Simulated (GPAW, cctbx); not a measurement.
## BeTe: deformation density and structure factors from DFT

Question: by how much does bonding change the X-ray structure factors of BeTe, how firmly does DFT give the change, and what does a routine refinement make of it?

The structure was built from the zinc-blende structure type, with a starting volume within about 10 % of a database entry's, and then relaxed; it need not be the stable form. All numbers below are calculated.

### 1. Relax the structure

The density hangs on the geometry, so cell and atoms are relaxed first, with the symmetry held. The cutoff is set higher than for the density because stress converges slowly with plane waves.

Settings: GPAW 26.7.0, PBE, 570 eV, 6×6×6 k-points, Fermi–Dirac width 0.1 eV, BFGS to 0.03 eV/Å.

```text
cell
1.0
     0.000000000    2.779466038    2.779466038
     2.779466038    0.000000000    2.779466038
     2.779466038    2.779466038    0.000000000
Be Te
1 1
Direct
0.000000000 0.000000000 0.000000000
0.750000000 0.750000000 0.750000000
```

```console
$ OMP_NUM_THREADS=1 gpaw python run.py > gpaw.log
```

```text
BFGS:    0       -7.611098        0.496124
BFGS:    1       -7.620704        0.400828
BFGS:    2       -7.639715        0.021865
cell  4.0040 4.0040 4.0040  60.00 60.00 60.00
volume 45.389 A^3, largest force 0.000 eV/A, largest stress 0.15 GPa
```

After 2 steps the volume has changed by +5.7 % and the energy by -0.029 eV; the largest stress left is 0.15 GPa. It took 22 s on 1 core of Intel(R) Xeon(R) Processor @ 2.80GHz (Skylake/Cascade Lake) (shared host), peak memory 0.17 GiB.

Relaxed structure: F-43m (no. 216), a = 5.6624 Å, b = 5.6624 Å, c = 5.6624 Å, α = 90.00°, β = 90.00°, γ = 90.00°.

| atom | mult. | x | y | z |
| --- | --- | --- | --- | --- |
| Te1 | 4 | 1/4 | 3/4 | 3/4 |
| Be1 | 4 | 0 | 0 | 0 |

### 2. Density and charge transfer

X-rays see the whole electron density, so the PAW density is rebuilt with its core regions. Subtracting spherical free atoms from the same code cancels the cores and leaves the deformation density Δρ, the part due to bonding.

Settings: PBE, 450 eV, 7×7×7 k-points, Fermi–Dirac width 0.1 eV; primitive cell of 2 atoms.

```console
$ OMP_NUM_THREADS=1 gpaw python run.py > gpaw.log
```

```text
|iter:   1|       0s |   -7.731588 | -0.21 |       |
|iter:   2|       1s |   -7.719772 | -2.22 | -0.94 |
|iter:   3|       1s |   -7.634913 | -2.16 | -0.98 |
...
|iter:   6|       3s |   -7.637181c| -5.43 | -2.69 |
|iter:   7|       4s |   -7.637184c| -6.64 | -3.55 |
|iter:   8|       4s |   -7.637184c| -7.52c| -4.04c|
```

```text
grid (40, 40, 40)  electrons 56.000  moved by bonding 0.399 e
deformation density beyond 0.5 A of the nuclei: max 0.112, min -0.042 e/A^3
atom        x       y       z   Voronoi charge  moment
Te1    0.2500  0.2500  0.2500      0.040       0.00
Be2    0.0000  0.0000  0.0000     -0.040       0.00
mean inner potential of superposed free atoms 14.692 V
total magnetic moment 0.000 muB
```

Deformation density in a plane through the shortest contact of the Te atom at the origin, in 0.01 e/Å³ (clipped at ±99); x from -1.6 to 4.1 Å, y from 2.4 down to -2.4 Å:

```text
  6   .   .   .  -3  -3  -2  -1  -1  -1  -1  -1  -1  -1  -1  -1
  4   4   .   5  -2  -2  -2  -1  -1  -1  -1  -1  -1  -1  -1  -1
  1   0   3   6   4   1   0  -1  -1  -2  -2  -1  -1  -1  -1  -1
  0   1   7  11   9   3   0   0  -1  -2  -3  -2   0   0  -1  -1
 -1   1   5   6   2  -1  -1   2   1  -2  -4  -2  -1   0  -1  -1
 -1  -2  -1  -3   .  -2  -1   6   7   2   2   .   0  -2  -2  -1
 -2  -3  -3  -3   .   .  -2  10  10   5   .   .   2  -4  -3  -2
 -2  -2  -2  -4   .  -3  -1   7   7   2   3   .   2  -1  -2  -1
 -1  -1  -1  -1  -3  -3  -2   1   2   0   1   6   8   5   1  -1
 -1  -1   0  -1  -2  -3  -2  -1   0   0   3   9  11   7   1   0
 -1  -1  -1  -1  -1  -2  -2  -1  -1   0   1   4   2  -2  -2   0
 -1  -1  -1  -1  -1  -1  -1  -1  -1  -2  -2  -2   1   .  -2   2
 -1  -1  -1  -1  -1  -1  -1  -1  -1  -2  -3  -3   .   .   .   2
```

Atoms in or within 0.15 Å of the plane: Te (3.3, -2.3), Te (0.0, 0.0), Be (2.5, 0.0), Be (-0.8, 2.3) Å. Dots mark points within about 0.45 Å of a nucleus; large values next to them are atomic features.

Be gains most (-0.04 e) and Te loses most (+0.04 e), which isn't the order of electronegativity: valence and coordination count too, and Voronoi cells cut space at the midplane whatever the atoms' sizes. Such charges fall far short of formal ones, since overlapping free atoms already put density on their neighbours. Along the shortest contact from the Te atom at the map's origin, Te–Be at 2.45 Å, Δρ is +0.11 e/Å³ at the midpoint: a bond charge, the mark of covalency. Point values carry grid noise of about 0.01 e/Å³. The run needed 8 iterations, 9.2 s.

### 3. From the density to structure factors

The Fourier components of Δρ, added to those of the free atoms, give the static X-ray structure factors; the Mott–Bethe relation turns them into the Fourier components V of the potential that fast electrons feel.

```text
static structure factors of the conventional cell: F in electrons, V (Mott-Bethe) in volts
   h  k  l      d  |F| table  |F| free   |F| DFT   change   |V| free  |V| DFT  change %
   1  1  1  3.2692   178.877   178.999   179.438    0.439     8.072    7.932     -1.7
   0  2  0  2.8312   163.503   163.561   163.365   -0.196     5.755    5.795      0.7
   0  2  2  2.0020   162.187   162.266   162.100   -0.165     6.246    6.263      0.3
   1  3  1  1.7073   145.912   145.931   145.599   -0.332     4.629    4.655      0.6
   2  2  2  1.6346   136.416   136.443   136.416   -0.027     3.748    3.750      0.1
   0  4  0  1.4156   140.467   140.396   140.225   -0.172     4.230    4.238      0.2
   1  3  3  1.2990   128.509   128.471   128.682    0.211     3.420    3.411     -0.3
   0  4  2  1.2662   120.491   120.492   120.528    0.036     2.894    2.893     -0.1
   2  4  2  1.1558   126.101   126.084   126.202    0.118     3.303    3.299     -0.1
   3  3  3  1.0897   116.142   116.189   116.228    0.039     2.774    2.773     -0.0
   1  5  1  1.0897   116.142   116.189   116.249    0.059     2.774    2.772     -0.1
   0  4  4  1.0010   115.292   115.378   115.459    0.080     2.748    2.746     -0.1
   1  5  3  0.9571   106.737   106.870   106.928    0.059     2.355    2.354     -0.1
   2  4  4  0.9437   100.348   100.509   100.609    0.100     2.057    2.055     -0.1
```

The largest X-ray change is +0.44 e on 111, 0.2 % of |F|. For electrons V goes as (Z − F)/g², so a change of F counts against Z − F, which is small at low angle and wherever the atoms' terms cancel: |V| of 111 moves by -1.7 % (8.07 to 7.93 V) against +0.2 % in |F|. The last three rows change by 0.10 e or less, against 0.44 e at the top: the effect is concentrated at low angle. The tabulated Hartree–Fock atoms differ from the free DFT atoms by up to 0.16 e, so the choice of reference atom matters too.

### 4. Which functional?

The same geometry is run with other functionals, to see whether the bonding signal is larger than the spread between approximations. Free atoms are LDA for LDA and PBE otherwise. Any other changed setting is in the row's label.

| run | ΔF 111 (e) | ΔF 131 (e) | ΔF 133 (e) | q(Be) (e) | moved (e) | time |
| --- | --- | --- | --- | --- | --- | --- |
| PBE | +0.439 | -0.332 | +0.211 | -0.040 | 0.399 | 9.2 s |
| LDA | +0.418 | -0.326 | +0.209 | -0.041 | 0.391 | 8.4 s |
| RPBE | +0.457 | -0.336 | +0.224 | -0.038 | 0.407 | 8.5 s |

At the base's settings ΔF(111) spans +0.418 to +0.457 e, a spread of 9 % of the PBE value; over the three listed reflections the spread is at most 9 %, so sign and size hold across the functionals. Times are from shared hosts.

### 5. Refining ordinary atoms against data with bonding

Routine crystallography fits spherical atoms. To see the bias, intensities are simulated from tabulated atoms plus the DFT change ΔF, so that bonding alone can misfit (2084 reflections of the full sphere, merged to the counts below, to 0.45 Å, 1.5 % proportional noise plus counting noise, assumed isotropic U as listed, Δρ smeared by the mean U) and refined with cctbx over different ranges.

| range | data | R1 | GooF | U Te1 (true 0.0056) | U Be1 (true 0.0115) | largest shift (Å) | Δρ max, min (e/Å³) |
| --- | --- | --- | --- | --- | --- | --- | --- |
| all data | 136 | 0.0023 | 0.99 | 0.0056 | 0.0120 | 0.0000 | 0.11, -0.17 |
| low resolution, d > 0.84 | 29 | 0.0017 | 0.85 | 0.0054 | 0.0122 | 0.0000 | 0.07, -0.08 |
| high order, d < 0.75 | 98 | 0.0023 | 0.96 | 0.0056 | 0.0119 | 0.0000 | 0.10, -0.08 |
| occupancies free, d > 0.7 | 43 | 0.0020 | 1.07 | 0.0056 | 0.0149 | 0.0000 | 0.08, -0.07 |

With all data GooF is 0.99, so at this noise the bonding hardly shows; the top residual peak, near noise level, lies 1.40 Å from Be and 2.00 Å from Te. No U is off by more than 3 s.u. at low resolution. Symmetry fixes every coordinate, so the shifts are zero by construction. With Te1 held at 1 and the scale free, the other occupancies refine to Be1 1.058(0.038), within three s.u. of full.

### 6. Answer

Bonding moves 0.40 e in the primitive cell of BeTe and changes the structure factors of the conventional cell in the table above by at most 0.44 e (111, 0.2 %). The shortest bond, Te–Be, has Δρ = +0.11 e/Å³ at its midpoint, a covalent bond charge. At the base's settings ΔF(111) spans +0.418 to +0.457 e, a spread of 9 % of the PBE value; over the three listed reflections the spread is at most 9 %, so sign and size hold across the functionals. With all data GooF is 0.99, so at this noise the bonding hardly shows. Limits: static density, frozen cores, no spin–orbit coupling.

[Outputs are excerpts: Python notices, other lines and further rows are left out; steps that failed or that the build refused (PBEsol, TPSS) are not shown.]

[Logs are printed without paths, hosts, clocks, repeated set-up lines and the standing remarks that a program may print on its own settings, such as how far it seeks lower states.]
